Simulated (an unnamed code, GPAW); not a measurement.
**Cutoff, mesh and smearing for puckered GeS bilayer, AB**

How do cutoff, mesh, smearing and the dipole layer change the work function of puckered GeS bilayer, AB? Where a layer proves gapped, the work function hangs on where the smearing puts the Fermi level, and the band edges take its place.

Method: unnamed-code plane waves; layer without images along its normal, relaxation of atoms and in-plane cell, with D3(BJ) dispersion; PAW set soft_1, in the first sound run; inputs show where later runs differ, in GPAW 26.7.0 and the unnamed code.

### 1. The structure

The cell holds 8 atoms: 4 Ge and 4 S. Cell: a = 4.470 Å, b = 3.670 Å, c = 25.880 Å, α = 90.0°, β = 90.0°, γ = 90.0°. Regions: layer 1: puckered GeS, 4 atoms (2 Ge and 2 S); layer 2: puckered GeS, 4 atoms (2 Ge and 2 S). Vacuum lies along c.

### 2. Relaxing the atoms

Forces are removed first; all later runs use this geometry.

input.yaml

```yaml
crystal:
  lattice:
    - [4.47, 0.0, 0.0]
    - [0.0, 3.67, 0.0]
    - [0.0, 0.0, 25.8799999985]
  atoms:
    - { symbol: Ge, position: [0.06, 0.0, 0.3477588872] }
    - { symbol: S, position: [0.44, 0.5, 0.3516228748] }
    - { symbol: S, position: [0.94, 0.0, 0.4381761978] }
    - { symbol: Ge, position: [0.56, 0.5, 0.4420401855] }
    - { symbol: Ge, position: [0.06, 0.5, 0.5579598145] }
    - { symbol: S, position: [0.44, 0.0, 0.5618238022] }
    - { symbol: S, position: [0.94, 0.5, 0.6483771252] }
    - { symbol: Ge, position: [0.56, 0.0, 0.6522411128] }
  periodic: [true, true, false]
kpoints:
  mp_grid: { grid: [6, 8, 1] }
hamiltonian:
  xc: pbe
  dispersion: d3bj
  pseudopotentials: { kind: paw, paw: { folder: soft_1 } }
scf:
  occupations: { method: fermi_dirac, width: 0.05 }
relax:
  f_tol: 0.01
  max_steps: 90
  cell: {}
```

Started as:

```bash
$ dft run input.yaml --threads 4 --pin off --max-ram 8192MiB --backend cpu --events-out ev --progress --plain --runs-dir out
```

Numbers of over 12 decimals in the logs are rounded to 6 here.

The log of the run:

```text
Warning: crystal.periodic: the lattice vector that does not repeat stood 0.000° off the slab's normal, 25.880 Å along it as the deck builds it. The run solves the slab on a vector along the normal, 39.560 Å long, with every atom where it was (on the deck's vector they left 18.00 Å outside them, and the widest stretch free of ions among them is 3.00 Å). A fractional position that the run reports is one of the run's ce [...]
crystal.periodic: the lattice vector that does not repeat stood 0.000° off the slab's normal, 25.880 Å along it as the deck builds it. The run solves the slab on a vector along the normal, 39.560 Å long, with every atom where it was (on the deck's vector they left 18.00 Å outside them, and the widest stretch free of ions among them is 3.00 Å). A fractional position that the run reports is one of the run's cell, which [...]
Engine: dft, x86_64-unknown-linux-gnu
Pseudopotentials: kind: paw
Pseudopotential: Ge, paw, valence charge 14, recommended cutoff 420 eV (normal), soft_1/Ge.paw
Pseudopotential: S, paw, valence charge 6, recommended cutoff 420 eV (normal), soft_1/S.paw
Functional definition: PBE
  parameter kappa = 0.804
  parameter beta = 0.066725
  exchange = pbe_x(kappa = kappa, mu = beta*pi^2/3)
  correlation = pbe_c(beta = beta)
Crystal: 8 atoms, lattice volume = 648.978 Å³
Basis set: ecut = 420 eV, 12707 PW (Γ), exchange–correlation on 60×50×540 points (8 copies of the dense FFT grid, shifted against one another)
Bands: 48, of which v1, the nominal top of the filled ones, is band 40 counted from 1 (39 counted from 0)
Symmetry: 4 space group operations
Space group: Pmc21 (ITA 26), of the structure as read, at distance tolerance 8.7e-5 Å
k-points: 20 of 48 (time reversal used)
Non-local potential: Ge, projectors of the file, l = 0: 2, l = 1: 2, l = 2: 3, l = 3: 1
Non-local potential: S, projectors of the file, l = 0: 2, l = 1: 2, l = 2: 1
PAW form: soft (Blöchl's): semilocal exchange-correlation on the pseudo side does not see the compensation charge
PAW one-centre angular grid: Ge, 590 points (default); XC on 64 Gauss nodes
PAW one-centre angular grid: S, 110 points (default); XC on 64 Gauss nodes
Initial density: superposition of atomic densities (neutral atoms: chi_scale 0, normalization atom)
Initial wavefunctions: pseudopotential atomic-orbital guess
Functional: x = pbe(κ = 0.804, μ = 0.219515), c = pbe(β = 0.066725)
SCF iter   1: F=—  HF=-20793.177671 eV  |F-HF|=—  |Δ(HF+E_count)|=         —  Δρ=1.87e-2  dr2=3.65e0  ethr=3.10e-3  ⟨swp⟩=12.0  Hψ=5048  notcnv=0
preconditioner: auto → Resta (q_TF=auto, 1.925 Å⁻¹)  ε∞=1.5  [insulator: Δε(μ)=1.850 eV  Ē_g=17.828 eV  σ=0.050 eV  W_gap=1.00  n_scr=80 (ndim 8)  ℏωp=13.0 eV  f_vac=0.695  D(μ)=0.00/eV (n_scr^D=0)  ε∞_Penn≈1.5  vacuum switching on, ρ_ref=2.3e-2 e/Å³]
SCF iter   2: F=—  HF=-20792.313817 eV  |F-HF|=—  |Δ(HF+E_count)|=   8.64e-1  Δρ=8.73e-3  dr2=4.57e-1  ethr=3.10e-3  ⟨swp⟩=3.9  Hψ=1843  notcnv=0  defer=50
SCF iter   3: F=—  HF=-20792.268499 eV  |F-HF|=—  |Δ(HF+E_count)|=   4.53e-2  Δρ=4.33e-3  dr2=2.18e-1  ethr=5.72e-4  ⟨swp⟩=4.0  Hψ=1789  notcnv=0  defer=50
SCF iter   4: F=—  HF=-20792.304307 eV  |F-HF|=—  |Δ(HF+E_count)|=   3.58e-2  Δρ=3.08e-3  dr2=4.04e-1  ethr=2.72e-4  ⟨swp⟩=4.9  Hψ=1685  notcnv=0  defer=47
SCF iter   5: F=—  HF=-20792.257105 eV  |F-HF|=—  |Δ(HF+E_count)|=   4.72e-2  Δρ=1.10e-3  dr2=4.15e-2  ethr=2.72e-4  ⟨swp⟩=3.4  Hψ=1469  notcnv=0  defer=43
SCF iter   6: F=—  HF=-20792.253441 eV  |F-HF|=—  |Δ(HF+E_count)|=   3.66e-3  Δρ=2.20e-4  dr2=3.99e-4  ethr=5.18e-5  ⟨swp⟩=2.6  Hψ=1366  notcnv=0  defer=43
SCF iter   7: F=—  HF=-20792.253578 eV  |F-HF|=—  |Δ(HF+E_count)|=   1.37e-4  Δρ=1.32e-4  dr2=8.98e-5  ethr=4.99e-7  ⟨swp⟩=3.5  Hψ=2113  notcnv=0  defer=43
SCF iter   8: F=—  HF=-20792.253486 eV  |F-HF|=—  |Δ(HF+E_count)|=   9.21e-5  Δρ=5.04e-5  dr2=1.70e-5  ethr=1.12e-7  ⟨swp⟩=3.0  Hψ=1924  notcnv=0  defer=43
SCF iter   9: F=—  HF=-20792.253475 eV  |F-HF|=—  |Δ(HF+E_count)|=   1.12e-5  Δρ=2.15e-5  dr2=3.43e-6  ethr=2.13e-8  ⟨swp⟩=2.9  Hψ=1896  notcnv=0  defer=43
SCF iter  10: F=—  HF=-20792.253474 eV  |F-HF|=—  |Δ(HF+E_count)|=   1.25e-6  Δρ=4.32e-6  dr2=1.44e-7  ethr=4.29e-9  ⟨swp⟩=3.0  Hψ=1940  notcnv=0  defer=43
SCF iter  11: F=-20792.253474 eV  HF=-20792.253474 eV  |F-HF|=1.00e-8  |Δ(HF+E_count)|=   4.71e-8  Δρ=1.63e-6  dr2=2.57e-8  ethr=1.25e-10  ⟨swp⟩=7.0  Hψ=4352  notcnv=0
SCF 1 converged in 11 iterations: F = -20792.253474 eV  dr2 = 2.57e-8
  greatest PAW one-centre occupation: 0.998 electrons in one spin orbital (limit 2), on the Ge atom at site 4 (counted from 0), in its partial waves of l = 2
relax step   1: F+E_penalty+E_count = -20792.25347362 eV  Δ(F+E_penalty+E_count) = +0.000e0 eV  max|allowed force component| = 2.594e-1 eV/Å  Δτ_max = 0.0000 Å  P = -2.208 N/m  Ω = 648.978 Å³  fix = [c, alpha, beta]  reactions: c +0.000 N/m  (11 SCF iters, dr2 threshold 1.00e-7 eV, accepted)
Crystal: 8 atoms, lattice volume = 631.686 Å³
Basis set: ecut = 420 eV, 12363 PW (Γ), exchange–correlation on 60×50×540 points (8 copies of the dense FFT grid, shifted against one another)
Initial density: handed on by an earlier stage of this run
Initial wavefunctions: those handed on with the density
iter 1 solved again at ethr=1.40e-4 eV; its pass at ethr=3.10e-3 eV (dr2=1.12e-1 eV) is discarded
SCF iter   1: F=—  HF=-20792.299277 eV  |F-HF|=—  |Δ(HF+E_count)|=         —  Δρ=5.66e-3  dr2=1.13e-1  ethr=1.40e-4  ⟨swp⟩=2.3  Hψ=6382  notcnv=0  defer=1
preconditioner: auto → Resta (q_TF=auto, 1.933 Å⁻¹)  ε∞=1.5  [insulator: Δε(μ)=1.401 eV  Ē_g=18.051 eV  σ=0.050 eV  W_gap=1.00  n_scr=80 (ndim 8)  ℏωp=13.2 eV  f_vac=0.710  D(μ)=0.00/eV (n_scr^D=0)  ε∞_Penn≈1.5  vacuum switching on, ρ_ref=2.4e-2 e/Å³]
SCF iter   2: F=—  HF=-20792.293194 eV  |F-HF|=—  |Δ(HF+E_count)|=   6.08e-3  Δρ=2.81e-3  dr2=4.09e-2  ethr=1.40e-4  ⟨swp⟩=3.1  Hψ=1451  notcnv=0  defer=3
SCF iter   3: F=—  HF=-20792.303675 eV  |F-HF|=—  |Δ(HF+E_count)|=   1.05e-2  Δρ=1.79e-3  dr2=9.75e-2  ethr=5.11e-5  ⟨swp⟩=4.5  Hψ=2059  notcnv=0  defer=2  recentre
SCF iter   4: F=—  HF=-20792.293087 eV  |F-HF|=—  |Δ(HF+E_count)|=   1.06e-2  Δρ=3.36e-4  dr2=8.38e-4  ethr=5.11e-5  ⟨swp⟩=3.2  Hψ=1440  notcnv=0  defer=7
SCF iter   5: F=—  HF=-20792.293122 eV  |F-HF|=—  |Δ(HF+E_count)|=   3.45e-5  Δρ=1.44e-4  dr2=1.03e-4  ethr=1.05e-6  ⟨swp⟩=3.2  Hψ=1790  notcnv=0  defer=7
SCF iter   6: F=—  HF=-20792.292972 eV  |F-HF|=—  |Δ(HF+E_count)|=   1.50e-4  Δρ=3.14e-5  dr2=6.96e-6  ethr=1.29e-7  ⟨swp⟩=3.7  Hψ=2084  notcnv=0  defer=7
[...]
relax step   5: F+E_penalty+E_count = -20792.34291498 eV  Δ(F+E_penalty+E_count) = -1.694e-2 eV  max|allowed force component| = 3.151e-2 eV/Å  Δτ_max = 0.0246 Å  P = -0.137 N/m  Ω = 630.306 Å³  energy of the carried Pulay correction = +7.347e-4 eV  fix = [c, alpha, beta]  reactions: c +0.000 N/m  (11 SCF iters, accepted)
[...]
relax step   6: F+E_penalty+E_count = -20792.34494846 eV  Δ(F+E_penalty+E_count) = -2.033e-3 eV  max|allowed force component| = 3.896e-2 eV/Å  Δτ_max = 0.0295 Å  P = -0.176 N/m  Ω = 628.182 Å³  energy of the carried Pulay correction = +8.196e-4 eV  fix = [c, alpha, beta]  reactions: c +0.000 N/m  (7 SCF iters, dr2 threshold 7.04e-8 eV, accepted)
[...]
relax step   7: F+E_penalty+E_count = -20792.34526584 eV  Δ(F+E_penalty+E_count) = -3.174e-4 eV  max|allowed force component| = 1.502e-2 eV/Å  Δτ_max = 0.0049 Å  P = +0.148 N/m  Ω = 626.591 Å³  energy of the carried Pulay correction = +8.834e-4 eV  fix = [c, alpha, beta]  reactions: c +0.000 N/m  (6 SCF iters, dr2 threshold 9.49e-8 eV, accepted)
[...]
relax step   8: F+E_penalty+E_count = -20792.34538626 eV  Δ(F+E_penalty+E_count) = -1.204e-4 eV  max|allowed force component| = 1.030e-3 eV/Å  Δτ_max = 0.0036 Å  P = +0.007 N/m  Ω = 627.488 Å³  energy of the carried Pulay correction = +8.474e-4 eV  fix = [c, alpha, beta]  reactions: c +0.000 N/m  (6 SCF iters, dr2 threshold 2.12e-8 eV, accepted)
Initial wavefunctions: pseudopotential atomic-orbital guess (no wavefunctions were taken with the density)
iter 1 solved again at ethr=1.02e-6 eV; its pass at ethr=3.10e-3 eV (dr2=8.17e-4 eV) is discarded
SCF iter   1: F=—  HF=-20792.344569 eV  |F-HF|=—  |Δ(HF+E_count)|=         —  Δρ=1.90e-5  dr2=3.02e-7  ethr=1.02e-6  ⟨swp⟩=5.0  Hψ=8626  notcnv=0
eigensolver tolerance schedule: the retry pair's looser diagonalisation over-reported the residual by 2707.63 of it (diagonalisation noise at 8.26 of the residual, at the tolerance the schedule requests for it); recorded, not acted on — ethr = c·dr2/N_el stays at c = 1.0e-1
preconditioner: auto → Resta (q_TF=auto, 1.936 Å⁻¹)  ε∞=1.5  [insulator: Δε(μ)=1.430 eV  Ē_g=18.061 eV  σ=0.050 eV  W_gap=1.00  n_scr=76 (ndim 8)  ℏωp=13.3 eV  f_vac=0.703  D(μ)=0.00/eV (n_scr^D=0)  ε∞_Penn≈1.5  vacuum switching on, ρ_ref=2.4e-2 e/Å³]
SCF iter   2: F=—  HF=-20792.344597 eV  |F-HF|=—  |Δ(HF+E_count)|=   2.73e-5  Δρ=1.02e-5  dr2=1.18e-7  ethr=3.77e-10  ⟨swp⟩=5.2  Hψ=3124  notcnv=0
SCF iter   3: F=—  HF=-20792.344652 eV  |F-HF|=—  |Δ(HF+E_count)|=   5.57e-5  Δρ=3.28e-6  dr2=2.24e-8  ethr=1.48e-10  ⟨swp⟩=3.6  Hψ=2163  notcnv=0
SCF iter   4: F=—  HF=-20792.344666 eV  |F-HF|=—  |Δ(HF+E_count)|=   1.32e-5  Δρ=9.69e-7  dr2=5.90e-8  ethr=2.80e-11  ⟨swp⟩=3.1  Hψ=1958  notcnv=0
SCF iter   5: F=—  HF=-20792.344666 eV  |F-HF|=—  |Δ(HF+E_count)|=   5.61e-7  Δρ=3.29e-7  dr2=9.93e-10  ethr=2.80e-11  ⟨swp⟩=2.9  Hψ=1320  notcnv=0
SCF iter   6: F=—  HF=-20792.344666 eV  |F-HF|=—  |Δ(HF+E_count)|=   1.68e-7  Δρ=1.24e-7  dr2=4.24e-11  ethr=1.24e-12  ⟨swp⟩=3.0  Hψ=1540  notcnv=0
SCF iter   7: F=-20792.344666 eV  HF=-20792.344666 eV  |F-HF|=4.73e-11  |Δ(HF+E_count)|=   1.91e-8  Δρ=4.11e-8  dr2=5.11e-12  ethr=1.00e-12  ⟨swp⟩=9.5  Hψ=5824  notcnv=0
WARN: dispersion: an atom stands within reach of a switch of its C6 between two reference coordination numbers of its element: through that C6 alone, e_disp changes by 0.025 eV or more while the distances to its neighbours run over a stretch of 0.05 Å that contains this geometry (sites counted from 0 in the run's list of atoms or, in a supercell that it derives, in that cell's: here a list of 8) — site 3 (Ge): coordination number 3.302 (about 3.11 to 3.49 with every neighbour 0.05 Å farther or nearer), switch near 3.408 between the references 2.919 (weight 0.70) and 3.897 (weight 0.30), e_disp changing by some 0.03 eV; [rest of the remark cut]
SCF 9 converged in 7 iterations: F = -20792.344666 eV  dr2 = 5.11e-12
relax step   9: F+E_penalty+E_count = -20792.34466629 eV  Δ(F+E_penalty+E_count) = +7.200e-4 eV  max|allowed force component| = 1.075e-3 eV/Å  Δτ_max = 0.0000 Å  P = +0.005 N/m  Ω = 627.488 Å³  fix = [c, alpha, beta]  reactions: c +0.000 N/m  stress off target by 1.20e-2 N/m on what of the cell is left free  SCF on the basis re-selected at this cell (its energy is not comparable with the rows above)  (7 SCF iters)
basis re-selected at this cell: Δ(F+E_penalty+E_count) = +7.200e-4 eV, ΔP = -0.002 N/m vs the last step (what re-selecting the basis moved, of the pressure what is left beyond the Pulay correction that the steps carried, after the strain that the cell walked since its last selection, with what the two solves' SCF thresholds leave and, on support functions, any second-order correction that the steps lacked; it is no m [...]
dispersion: the relaxed geometry stands within reach of a switch of an atom's C6, across which e_disp changes (each atom's share, over what another start of this relaxation can change, by strains that relax.cell.fix and crystal.periodic leave, which move a neighbour at the mean distance by 0.05 Å at the most, and each atom moved with its periodic images by 0.025 Å at the most, and none along a coordinate that relax.c [...]
SCF converged after 7 iterations
Free energy (F): -20792.344666 eV
Harris-Foulkes:  -20792.344666 eV  (|F-HF|=4.73e-11)
Internal energy: -20792.344666 eV  (E = F + TS)
E sigma→0 (E₀):  -20792.344666 eV
Entropy (-TS):   -0.000000 eV (-0.000 meV/atom)
Fermi energy:    -4.183063 eV
--- Per-component energies (eV) ---
  E_band       = -1582.808188
  E_kinetic    = 783.937312
  E_local      = -244970.121488  (includes V_loc(G=0)·N_el)
  E_nonlocal   = 988.726462
  E_hartree    = 121681.136407
  E_xc         = -641.951960
  E_vxc        = -589.179857  (∫ρ·V_xc dr)
  E_paw        = -10461.594317  (= ΣΔE_a)
  E_vpaw       = -1158.443479  (= ΣTr[D̂ρ^β])
  E_aug_tail   = 0.000064  (compensation charges beyond the density's cutoff)
  E_ewald      = 111829.692706
  E_disp       = -2.169854  (pairwise vdW)
  E_smearing   = -0.000000  (= −TS)
  E_closure    = 0.000000  (closes the sum)
  Σ components = -20792.344666   (vs F -20792.344666, Δ=0.00e0)
--- Forces (eV/Å), atoms counted from 1 ---
  atom   1  Ge    -0.00074457    -0.00000000    -0.00020904
  atom   2  S      0.00079158     0.00000000    -0.00014286
  atom   3  S      0.00090132     0.00000000     0.00107520
  atom   4  Ge    -0.00094788     0.00000000    -0.00074403
  atom   5  Ge    -0.00094788     0.00000000     0.00074403
  atom   6  S      0.00090132     0.00000000    -0.00107520
  atom   7  S      0.00079158     0.00000000     0.00014286
  atom   8  Ge    -0.00074457    -0.00000000     0.00020904
  max |Σ_I F_I| component: 8.89e-7 eV/Å
--- 2D stress c σ (N/m, compression-positive) ---
       -0.002445       0.000000       0.000000
        0.000000       0.012031       0.000000
        0.000000       0.000000       0.000000
  P = ½ c Tr σ = 0.0048 N/m
--- Relaxed structure (8 steps of the walk, 7 accepted, 1 SCFs on fresh bases) ---
  F+E_penalty+E_count = -20792.34466629 eV   max|allowed force component| = 1.075e-3 eV/Å   (the final SCF, on the basis selected at the relaxed cell)
  cell:  # Å, volume = 627.4885 Å³
    - [4.291265, 0.0, 0.0]
    - [0.0, 3.696274, 0.0]
    - [0.0, 0.0, 39.560000]
  atoms:
    - { symbol: Ge, position: [0.058170, 0, 0.226403] }
    - { symbol: S, position: [0.438618, 0.5, 0.232137] }
    - { symbol: S, position: [0.941169, 0, 0.286101] }
    - { symbol: Ge, position: [0.562043, 0.5, 0.292206] }
    - { symbol: Ge, position: [0.062043, 0.5, 0.361990] }
    - { symbol: S, position: [0.441169, 0, 0.368095] }
    - { symbol: S, position: [0.938618, 0.5, 0.422060] }
    - { symbol: Ge, position: [0.558170, 0, 0.427793] }
```

It took 83 s on 4 threads of Intel Xeon Platinum 8488C (Sapphire Rapids), shared host; peak memory 1.3 GiB.

Relaxation path:

```tsv
step	energy less that of the first step (eV)	largest force component (eV/Å)	volume (Å³)
1	0.0000	0.2594	648.98
2	-0.0395	0.1553	631.69
3	-0.0725	0.1269	633.57
4	-0.0697	0.1890	633.56
5	-0.0894	0.0315	630.31
6	-0.0915	0.0390	628.18
7	-0.0918	0.0150	626.59
8	-0.0919	0.0010	627.49
9*	-0.0912	0.0011	627.49
```

Relaxation steps marked * repeat the geometry before them on a plane-wave basis chosen anew for their cell, so energy and pressure can jump there. Relaxation step 4 was tried and not accepted.

The run keeps the 4 symmetry operations that it works with, so distortions that break them were not tested.

```tsv
cell as run	before	after	change
a (Å)	4.470	4.291	-4.0 %
b (Å)	3.670	3.696	+0.7 %
```

The atoms that moved most (Å, along periodic axes as changes of fractional coordinates times the final cell, across vacuum about the mean position):

```tsv
atom	dx	dy	dz	length
Ge5	0.009	0.000	-0.120	0.120
Ge4	0.009	0.000	0.120	0.120
S2	-0.006	0.000	0.083	0.084
S7	-0.006	0.000	-0.083	0.084
Ge8	-0.008	0.000	0.044	0.044
Ge1	-0.008	0.000	-0.044	0.044
S6	0.005	0.000	0.022	0.022
S3	0.005	0.000	-0.022	0.022
```

Numbers from this step:

- free energy: -20792.3447 eV
- gap by band count: 1.430 eV
- symmetry operations: 4

The relaxation lowered the energy of the cell by 0.0912 eV.

(Continued in part 2 of 3.)

[Logs are printed without paths, hosts, clocks, repeated set-up lines and the standing remarks that a program may print on its own settings, such as how far it seeks lower states.]

[Hosts, paths, dates, database ids (printed as entryN), source tags and the programs' standing remarks are cut or masked in the printed files.]
